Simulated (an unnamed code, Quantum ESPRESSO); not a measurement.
**Mode couplings of ReW in the B2 ordering in a second program**

Aim: mode couplings and λ of ReW in the B2 ordering by double-delta sums in Quantum ESPRESSO.

Calculated with the unnamed code and Quantum ESPRESSO 7.5; DFT PBE, scalar-relativistic, plane waves, PAW, in the first sound run; inputs show where later runs differ.

The structure was built from a prototype and need not be the compound's stable phase.

## (1) The starting structure

It takes space group Pm-3m (No. 221, cubic). The conventional cell has a = 3.124 Å, b = 3.124 Å, c = 3.124 Å, α = 90.00°, β = 90.00°, γ = 90.00°. Nearest to Re lie 8 W at 2.71 Å. Nearest to W lie 8 Re at 2.71 Å. Farther neighbours are not listed.

## (2) Relaxation

The structure is brought to rest under this functional.

The input, input.yaml:

```yaml
crystal:
  lattice:
    - [3.12372, 0.0, 0.0]
    - [0.0, 3.12372, 0.0]
    - [0.0, 0.0, 3.12372]
  atoms:
    - { symbol: Re, position: [0.0, 0.0, 0.0] }
    - { symbol: W, position: [0.5, 0.5, 0.5] }
kpoints:
  mp_grid: { grid: [10, 10, 10] }
hamiltonian:
  xc: pbe
scf:
  occupations: { method: gaussian, width: 0.1 }
output:
  forces: true
  stress: true
  eigenvalues: true
relax:
  adjacent_minimum: "off"
  f_tol: 0.005
  max_steps: 80
  cell: { stress_tol: 0.05 }
```

The run is started by

```bash
> dft run input.yaml --threads 4 --pin off --max-ram 8192MiB --backend cpu --events-out ev --progress --plain --runs-dir out
```

Numbers of over 12 decimals in the logs are rounded to 6 here.

The log of the run:

```text
[the first part of the log is left out]
  E_hartree    = 498.710639
  E_xc         = -670.568972
  E_vxc        = -542.406487  (∫ρ·V_xc dr)
  E_paw        = -17221.302991  (= ΣΔE_a)
  E_vpaw       = -268.175914  (= ΣTr[D̂ρ^β])
  E_aug_tail   = -0.000122  (compensation charges beyond the density's cutoff)
  E_ewald      = -3503.565078
  E_smearing   = -0.010787  (= −TS)
  E_closure    = 0.000000  (closes the sum)
  Σ components = -21252.707794   (vs F -21252.707794, Δ=0.00e0)
--- Forces (eV/Å), atoms counted from 1 ---
  atom   1  Re     0.00000000    -0.00000000     0.00000000
  atom   2  W      0.00000000    -0.00000000     0.00000000
  max |Σ_I F_I| component: 5.85e-30 eV/Å
--- Stress (GPa, compression-positive) ---
       -0.031187       0.000000      -0.000000
        0.000000      -0.031187      -0.000000
       -0.000000      -0.000000      -0.031187
  P = ⅓ Tr σ = -0.0312 GPa (-0.312 kbar)
--- Band table (eV; the first three rows and the last of 56) ---
  k-point 0: bands = ["-57.1300", "-51.1056", "-18.9956", "-18.9956", "-18.9956", "-15.2061", "-15.2061", "-15.2061", "13.1463", "16.8799", "16.8799", "21.2386", "21.2386", "21.2386", "24.7025", "24.7025", "27.5223", "27.5223", "27.5223"]
  k-point 1: bands = ["-57.1293", "-51.1049", "-19.0085", "-18.9908", "-18.9908", "-15.2354", "-15.2095", "-15.2095", "13.3866", "17.0042", "17.0689", "21.2183", "21.2183", "21.3455", "24.3605", "24.8218", "26.6444", "26.6444", "27.2983"]
  k-point 2: bands = ["-57.1274", "-51.1031", "-19.0423", "-18.9781", "-18.9781", "-15.3118", "-15.2187", "-15.2187", "14.0774", "17.3741", "17.5600", "21.1929", "21.1929", "21.6610", "23.4709", "25.1406", "25.2019", "25.2019", "26.6897"]
  k-point 55: bands = ["-57.1099", "-51.0789", "-19.0999", "-19.0999", "-19.0999", "-15.4605", "-15.4605", "-15.4605", "19.5355", "19.5355", "19.5355", "19.8149", "19.8149", "19.8149", "24.9759", "24.9759", "26.3385", "26.3385", "28.8755"]
--- Relaxed structure (4 steps of the walk, 3 accepted, 1 SCFs on fresh bases) ---
  F+E_penalty+E_count = -21252.70779420 eV   max|allowed force component| = 2.334e-30 eV/Å   (the final SCF, on the basis selected at the relaxed cell)
  cell:  # Å, volume = 31.1622 Å³
    - [3.146852, 0, 0]
    - [0, 3.146852, 0]
    - [0, 0, 3.146852]
  atoms:
    - { symbol: Re, position: [0, 0, 0] }
    - { symbol: W, position: [0.5, 0.5, 0.5] }
```

Elapsed: 2.8 s, on 4 threads of Arm Neoverse V2, shared host; peak memory 0.33 GiB.

Step by step:

```csv
step,energy less that of the first step (eV),largest force component (eV/Å),pressure (GPa),volume (Å³)
1,0.0000,0.0000,7.66,30.48
2,0.0857,0.0000,-16.60,32.99
3,-0.0152,0.0000,-0.74,31.23
4,-0.0154,0.0000,-0.03,31.16
5,-0.0159,0.0000,-0.03,31.16
```

The log counts 1 steps on a newly chosen plane-wave basis, not all of them marked here; energy and pressure can jump at such steps. Relaxation step 2 was tried and not accepted.

```csv
"conventional cell, symmetrised",before,after,change
a (Å),3.124,3.147,+0.7 %
b (Å),3.124,3.147,+0.7 %
c (Å),3.124,3.147,+0.7 %
volume (Å³/atom),15.24,15.58,+2.2 %
```

Final coordinates:

```xyz
2
Lattice="3.1469 0.0000 0.0000 0.0000 3.1469 0.0000 0.0000 0.0000 3.1469" Properties=species:S:1:pos:R:3 pbc="T T T"
Re    0.0000    0.0000    0.0000
W     1.5734    1.5734    1.5734
```

Numbers from this step:

```
pressure          : -0.03119 GPa
volume per atom   : 15.58 Å³
metallic on mesh  : yes
gap on the k-mesh : 0 eV
```

The largest force is now zero by symmetry and the largest stress component 0.031 GPa.

## (3) Second program, ground state

ph.x needs a tightly converged ground state on the same k mesh; the cell is that of the step before.

This step: DFT PBE, scalar-relativistic, plane waves, GBRV ultrasoft pseudopotentials (Quantum ESPRESSO 7.5).

The input, pw.in:

```
 &control
    calculation='scf',
    prefix='x',
    outdir='./tmp',
    pseudo_dir='./pseudo',
    tprnfor=.true.,
    tstress=.true.,
 /
 &system
    ibrav=1,
    celldm(1)=5.94668751,
    nat=2,
    ntyp=2,
    ecutwfc=45.0,
    ecutrho=360.0,
    occupations='smearing',
    smearing='fd',
    degauss=0.00734986,
    nbnd=24,
 /
 &electrons
    conv_thr=1.0d-11,
    mixing_beta=0.5,
 /
ATOMIC_SPECIES
 Re    186.2070  Re.upf
 W     183.8400  W.upf
ATOMIC_POSITIONS crystal
 Re     0.000000000   0.000000000   0.000000000
 W      0.500000000   0.500000000   0.500000000
K_POINTS automatic
 6 6 6 0 0 0
```

The run is started by

```bash
> OMP_NUM_THREADS=1 mpirun -n 4 pw.x -nk 4 -in pw.in > pw.x.log
```

The log of the run:

```text
Program PWSCF v.7.5

     This program is part of the open-source Quantum ESPRESSO suite
     for quantum simulation of materials; please cite
         "P. Giannozzi et al., J. Phys.:Condens. Matter 21 395502 (2009);
         "P. Giannozzi et al., J. Phys.:Condens. Matter 29 465901 (2017);
         "P. Giannozzi et al., J. Chem. Phys. 152 154105 (2020);
     in publications or presentations arising from this work. More details at

     G-vector sticks info
     --------------------
     sticks:   dense  smooth     PW     G-vecs:    dense   smooth      PW
     Sum        1005     505    169                24207     8601    1575

     Using Slab Decomposition

     bravais-lattice index     =            1
     lattice parameter (alat)  =       5.9467  a.u.
     unit-cell volume          =     210.2933 (a.u.)^3
     number of atoms/cell      =            2
     number of atomic types    =            2
     number of electrons       =        29.00
     number of Kohn-Sham states=           24
     kinetic-energy cutoff     =      45.0000  Ry
     charge density cutoff     =     360.0000  Ry
     scf convergence threshold =      1.0E-11
     mixing beta               =       0.5000
     number of iterations used =            8  plain     mixing
     Exchange-correlation= SLA  PW   PBE  PBE
                           (   1   4   3   4   0   0   0)

     celldm(1)=   5.946688  celldm(2)=   0.000000  celldm(3)=   0.000000
     celldm(4)=   0.000000  celldm(5)=   0.000000  celldm(6)=   0.000000

     crystal axes: (cart. coord. in units of alat)
               a(1) = (   1.000000   0.000000   0.000000 )
               a(2) = (   0.000000   1.000000   0.000000 )
               a(3) = (   0.000000   0.000000   1.000000 )

     reciprocal axes: (cart. coord. in units 2 pi/alat)
               b(1) = (  1.000000  0.000000  0.000000 )
               b(2) = (  0.000000  1.000000  0.000000 )
               b(3) = (  0.000000  0.000000  1.000000 )

     PseudoPot. # 1 for Re read from file:
     ./pseudo/Re.upf
     Pseudo is Ultrasoft + core correction, Zval = 15.0
     Using radial grid of  981 points,  8 beta functions with:
                l(1) =   0
                l(2) =   0
                l(3) =   1
                l(4) =   1
                l(5) =   2
                l(6) =   2
                l(7) =   3
                l(8) =   3
     Q(r) pseudized with  8 coefficients,  rinner =    1.150   1.150   1.150
                                                       1.150   1.150   1.150
                                                       1.150

     PseudoPot. # 2 for W  read from file:
     ./pseudo/W.upf
     Pseudo is Ultrasoft + core correction, Zval = 14.0
     Using radial grid of  923 points,  8 beta functions with:
                l(1) =   0
                l(2) =   0
                l(3) =   0
                l(4) =   1
                l(5) =   1
                l(6) =   2
                l(7) =   2
                l(8) =   3
     Q(r) pseudized with  6 coefficients,  rinner =    1.350   1.350   1.350
                                                       1.350   1.350   1.350
                                                       1.350

     atomic species   valence    mass     pseudopotential
     Re               15.00   186.20700     Re( 1.00)
     W                14.00   183.84000     W ( 1.00)

     48 Sym. Ops., with inversion, found

   Cartesian axes

     site n.     atom                  positions (alat units)
         1        Re     tau(   1) = (   0.0000000   0.0000000   0.0000000  )
         2        W      tau(   2) = (   0.5000000   0.5000000   0.5000000  )

     number of k points=    20  Fermi-Dirac smearing, width (Ry)=  0.0073
                       cart. coord. in units 2pi/alat
        k(    1) = (   0.0000000   0.0000000   0.0000000), wk =   0.0092593
        k(    2) = (   0.0000000   0.0000000   0.1666667), wk =   0.0555556
        k(    3) = (   0.0000000   0.0000000   0.3333333), wk =   0.0555556
        k(    4) = (   0.0000000   0.0000000  -0.5000000), wk =   0.0277778
        k(    5) = (   0.0000000   0.1666667   0.1666667), wk =   0.1111111
        k(    6) = (   0.0000000   0.1666667   0.3333333), wk =   0.2222222
        k(    7) = (   0.0000000   0.1666667  -0.5000000), wk =   0.1111111
        k(    8) = (   0.0000000   0.3333333   0.3333333), wk =   0.1111111
        k(    9) = (   0.0000000   0.3333333  -0.5000000), wk =   0.1111111
        k(   10) = (   0.0000000  -0.5000000  -0.5000000), wk =   0.0277778
        k(   11) = (   0.1666667   0.1666667   0.1666667), wk =   0.0740741
        k(   12) = (   0.1666667   0.1666667   0.3333333), wk =   0.2222222
        k(   13) = (   0.1666667   0.1666667  -0.5000000), wk =   0.1111111
        k(   14) = (   0.1666667   0.3333333   0.3333333), wk =   0.2222222
        k(   15) = (   0.1666667   0.3333333  -0.5000000), wk =   0.2222222
        k(   16) = (   0.1666667  -0.5000000  -0.5000000), wk =   0.0555556
        k(   17) = (   0.3333333   0.3333333   0.3333333), wk =   0.0740741
        k(   18) = (   0.3333333   0.3333333  -0.5000000), wk =   0.1111111
        k(   19) = (   0.3333333  -0.5000000  -0.5000000), wk =   0.0555556
        k(   20) = (  -0.5000000  -0.5000000  -0.5000000), wk =   0.0092593

     Dense  grid:    24207 G-vectors     FFT dimensions: (  36,  36,  36)

     Smooth grid:     8601 G-vectors     FFT dimensions: (  25,  25,  25)

     Initial potential from superposition of free atoms

     starting charge      28.3996, renormalised to      29.0000

     negative rho (up, down):  1.922E-01 0.000E+00
     Starting wfcs are   26 randomized atomic wfcs

     Self-consistent Calculation

     iteration #  1     ecut=    45.00 Ry     beta= 0.50
     Davidson diagonalization with overlap
     ethr =  1.00E-02,  avg # of iterations =  3.6

     Threshold (ethr) on eigenvalues was too large:
     Diagonalizing with lowered threshold

     Davidson diagonalization with overlap
     ethr =  7.97E-04,  avg # of iterations =  1.1

     negative rho (up, down):  1.975E-01 0.000E+00

     total energy              =    -349.75490088 Ry
     estimated scf accuracy    <       0.23767766 Ry

     iteration #  2     ecut=    45.00 Ry     beta= 0.50
     Davidson diagonalization with overlap
     ethr =  8.20E-04,  avg # of iterations =  2.8

     negative rho (up, down):  2.022E-01 0.000E+00

     total energy              =    -349.76965455 Ry
     estimated scf accuracy    <       0.04383351 Ry

     iteration #  3     ecut=    45.00 Ry     beta= 0.50
[...]
total energy              =    -349.78845145 Ry
     estimated scf accuracy    <       0.00004889 Ry

     iteration #  6     ecut=    45.00 Ry     beta= 0.50
     Davidson diagonalization with overlap
     ethr =  1.69E-07,  avg # of iterations =  3.2

     negative rho (up, down):  2.022E-01 0.000E+00

     total energy              =    -349.78846082 Ry
     estimated scf accuracy    <       0.00000133 Ry

     iteration #  7     ecut=    45.00 Ry     beta= 0.50
     Davidson diagonalization with overlap
     ethr =  4.57E-09,  avg # of iterations =  2.9

     negative rho (up, down):  2.019E-01 0.000E+00

     total energy              =    -349.78846070 Ry
     estimated scf accuracy    <       0.00000110 Ry

     iteration #  8     ecut=    45.00 Ry     beta= 0.50
     Davidson diagonalization with overlap
     ethr =  3.79E-09,  avg # of iterations =  2.0

     negative rho (up, down):  2.018E-01 0.000E+00

     total energy              =    -349.78846066 Ry
     estimated scf accuracy    <       0.00000058 Ry

     iteration #  9     ecut=    45.00 Ry     beta= 0.50
     Davidson diagonalization with overlap
     ethr =  1.99E-09,  avg # of iterations =  2.2

     negative rho (up, down):  2.021E-01 0.000E+00

     total energy              =    -349.78846062 Ry
     estimated scf accuracy    <       0.00000017 Ry

     iteration # 10     ecut=    45.00 Ry     beta= 0.50
     Davidson diagonalization with overlap
     ethr =  5.91E-10,  avg # of iterations =  3.6

     negative rho (up, down):  2.020E-01 0.000E+00

     total energy              =    -349.78846062 Ry
     estimated scf accuracy    <       0.00000012 Ry

     iteration # 11     ecut=    45.00 Ry     beta= 0.50
     Davidson diagonalization with overlap
     ethr =  4.07E-10,  avg # of iterations =  1.4

     negative rho (up, down):  2.019E-01 0.000E+00

     total energy              =    -349.78846060 Ry
     estimated scf accuracy    <       0.00000002 Ry

     iteration # 12     ecut=    45.00 Ry     beta= 0.50
     Davidson diagonalization with overlap
     ethr =  7.52E-11,  avg # of iterations =  4.3

     negative rho (up, down):  2.019E-01 0.000E+00

     total energy              =    -349.78846061 Ry
     estimated scf accuracy    <          9.2E-10 Ry

     iteration # 13     ecut=    45.00 Ry     beta= 0.50
     Davidson diagonalization with overlap
     ethr =  3.16E-12,  avg # of iterations =  3.3

     negative rho (up, down):  2.019E-01 0.000E+00

     total energy              =    -349.78846061 Ry
     estimated scf accuracy    <          2.7E-11 Ry

     iteration # 14     ecut=    45.00 Ry     beta= 0.50
     Davidson diagonalization with overlap
     ethr =  1.00E-13,  avg # of iterations =  4.8

     negative rho (up, down):  2.019E-01 0.000E+00

     total energy              =    -349.78846061 Ry
     estimated scf accuracy    <          3.6E-11 Ry

     iteration # 15     ecut=    45.00 Ry     beta= 0.50
     Davidson diagonalization with overlap
     ethr =  1.00E-13,  avg # of iterations =  2.0

     negative rho (up, down):  2.019E-01 0.000E+00

     End of self-consistent calculation

          k = 0.0000 0.0000 0.0000 (  1045 PWs)   bands (ev):

   -57.0181 -50.9680 -18.8230 -18.8230 -18.8230 -15.0329 -15.0329 -15.0329
    13.3387  17.0940  17.0940  21.4566  21.4566  21.4566  24.9202  24.9202
    27.7423  27.7423  27.7423  31.3245  31.3245  31.3245  37.9397  37.9397

          k = 0.0000 0.0000 0.1667 (  1065 PWs)   bands (ev):

   -57.0163 -50.9663 -18.8569 -18.8105 -18.8105 -15.1100 -15.0423 -15.0423
    13.9936  17.4386  17.5869  21.4149  21.4149  21.7515  24.0294  25.2355
    25.8958  25.8958  27.1460  29.4261  33.9034  33.9034  38.8514  39.0280

          k = 0.0000 0.0000 0.3333 (  1081 PWs)   bands (ev):

   -57.0125 -50.9627 -18.9236 -18.7853 -18.7853 -15.2605 -15.0612 -15.0612
    15.7240  18.4067  18.4448  21.5054  21.5054  22.1068  22.5876  23.7422
    23.7422  25.7603  25.7610  27.0404  38.1633  38.1633  39.2985  39.6634

          k = 0.0000 0.0000-0.5000 (  1108 PWs)   bands (ev):

   -57.0108 -50.9609 -18.9566 -18.7726 -18.7726 -15.3352 -15.0710 -15.0710
    17.6679  17.8006  19.7746  20.3807  21.8628  21.8628  22.6152  22.6152
    23.4798  24.6160  25.5490  26.7667  37.6213  37.7824  42.1527  42.1659

          k = 0.0000 0.1667 0.1667 (  1065 PWs)   bands (ev):

   -57.0145 -50.9643 -18.8708 -18.8316 -18.8000 -15.1392 -15.0764 -15.0476
    14.5745  17.7552  18.0564  20.7984  21.1949  22.5967  24.2317  24.2416
    24.3780  24.9721  27.9469  30.9461  32.4073  34.8735  38.5957  40.0051

          k = 0.0000 0.1667 0.3333 (  1076 PWs)   bands (ev):

   -57.0109 -50.9604 -18.9355 -18.8364 -18.7787 -15.2427 -15.0974 -15.0587
[...]
k = 0.0000 0.1667-0.5000 (  1090 PWs)   bands (ev):

[...]
k = 0.0000 0.3333 0.3333 (  1075 PWs)   bands (ev):

[...]
k = 0.0000 0.3333-0.5000 (  1078 PWs)   bands (ev):

[...]
k = 0.0000-0.5000-0.5000 (  1056 PWs)   bands (ev):

[...]
k = 0.1667 0.1667 0.1667 (  1081 PWs)   bands (ev):

[...]
k = 0.1667 0.1667 0.3333 (  1076 PWs)   bands (ev):

[...]
k = 0.1667 0.1667-0.5000 (  1090 PWs)   bands (ev):

[...]
k = 0.1667 0.3333 0.3333 (  1076 PWs)   bands (ev):

[...]
k = 0.1667 0.3333-0.5000 (  1058 PWs)   bands (ev):

[...]
k = 0.1667-0.5000-0.5000 (  1048 PWs)   bands (ev):

[...]
k = 0.3333 0.3333 0.3333 (  1057 PWs)   bands (ev):

[...]
k = 0.3333 0.3333-0.5000 (  1064 PWs)   bands (ev):

[...]
18.4869  18.5393  19.6181  19.7392  20.4030  20.6925  24.9364  25.1446
    25.6542  26.3411  31.3734  31.3826  31.7215  32.4871  36.1337  36.2019

          k = 0.3333-0.5000-0.5000 (  1064 PWs)   bands (ev):

   -56.9997 -50.9439 -18.9499 -18.9499 -18.8844 -15.2639 -15.2639 -15.2269
    18.8238  18.9130  19.3063  19.3063  21.0628  21.0628  25.0575  25.1541
    26.0815  26.5149  30.3129  31.0275  32.5800  32.5800  36.3871  36.5624

          k =-0.5000-0.5000-0.5000 (  1064 PWs)   bands (ev):

   -56.9981 -50.9414 -18.9272 -18.9272 -18.9272 -15.2870 -15.2870 -15.2870
    19.7434  19.7434  19.7434  20.0243  20.0243  20.0243  25.1894  25.1894
    26.5576  26.5576  29.0691  30.1194  34.7805  34.7805  34.7805  35.4140

     the Fermi energy is    23.6063 ev

!    total energy              =    -349.78846061 Ry
     estimated scf accuracy    <          9.9E-13 Ry
     smearing contrib. (-TS)   =      -0.00340565 Ry
     internal energy E=F+TS    =    -349.78505496 Ry

     The total energy is F=E-TS. E is the sum of the following terms:
     one-electron contribution =     -33.35196945 Ry
     hartree contribution      =      34.88622101 Ry
     xc contribution           =     -93.81202306 Ry
     ewald contribution        =    -257.50728346 Ry

     convergence has been achieved in  15 iterations

     negative rho (up, down):  2.019E-01 0.000E+00

     Forces acting on atoms (cartesian axes, Ry/au):

     atom    1 type  1   force =     0.00000000    0.00000000    0.00000000
     atom    2 type  2   force =     0.00000000    0.00000000    0.00000000

     Total force =     0.000000     Total SCF correction =     0.000000

     Computing stress (Cartesian axis) and pressure

     negative rho (up, down):  2.019E-01 0.000E+00
          total   stress  (Ry/bohr**3)                   (kbar)     P=      -14.32
  -0.00009732   0.00000000   0.00000000          -14.32        0.00        0.00
   0.00000000  -0.00009732   0.00000000            0.00      -14.32        0.00
   0.00000000   0.00000000  -0.00009732            0.00        0.00      -14.32

     Writing all to output data dir ./tmp/x.save/ :
     XML data file, charge density, pseudopotentials, collected wavefunctions

   JOB DONE.
```

Hardware: 4 MPI ranks.

Numbers from this step:

```
pressure : -1.432 GPa
```

With these potentials, mesh and smearing the cell is at -1.4 GPa.

(Part 1 of 5 ends here.)

[Logs are printed without paths, hosts, clocks, repeated set-up lines and the standing remarks that a program may print on its own settings, such as how far it seeks lower states.]

[Hosts, paths, dates, database ids (printed as entryN), source tags and the programs' standing remarks are cut or masked in the printed files.]
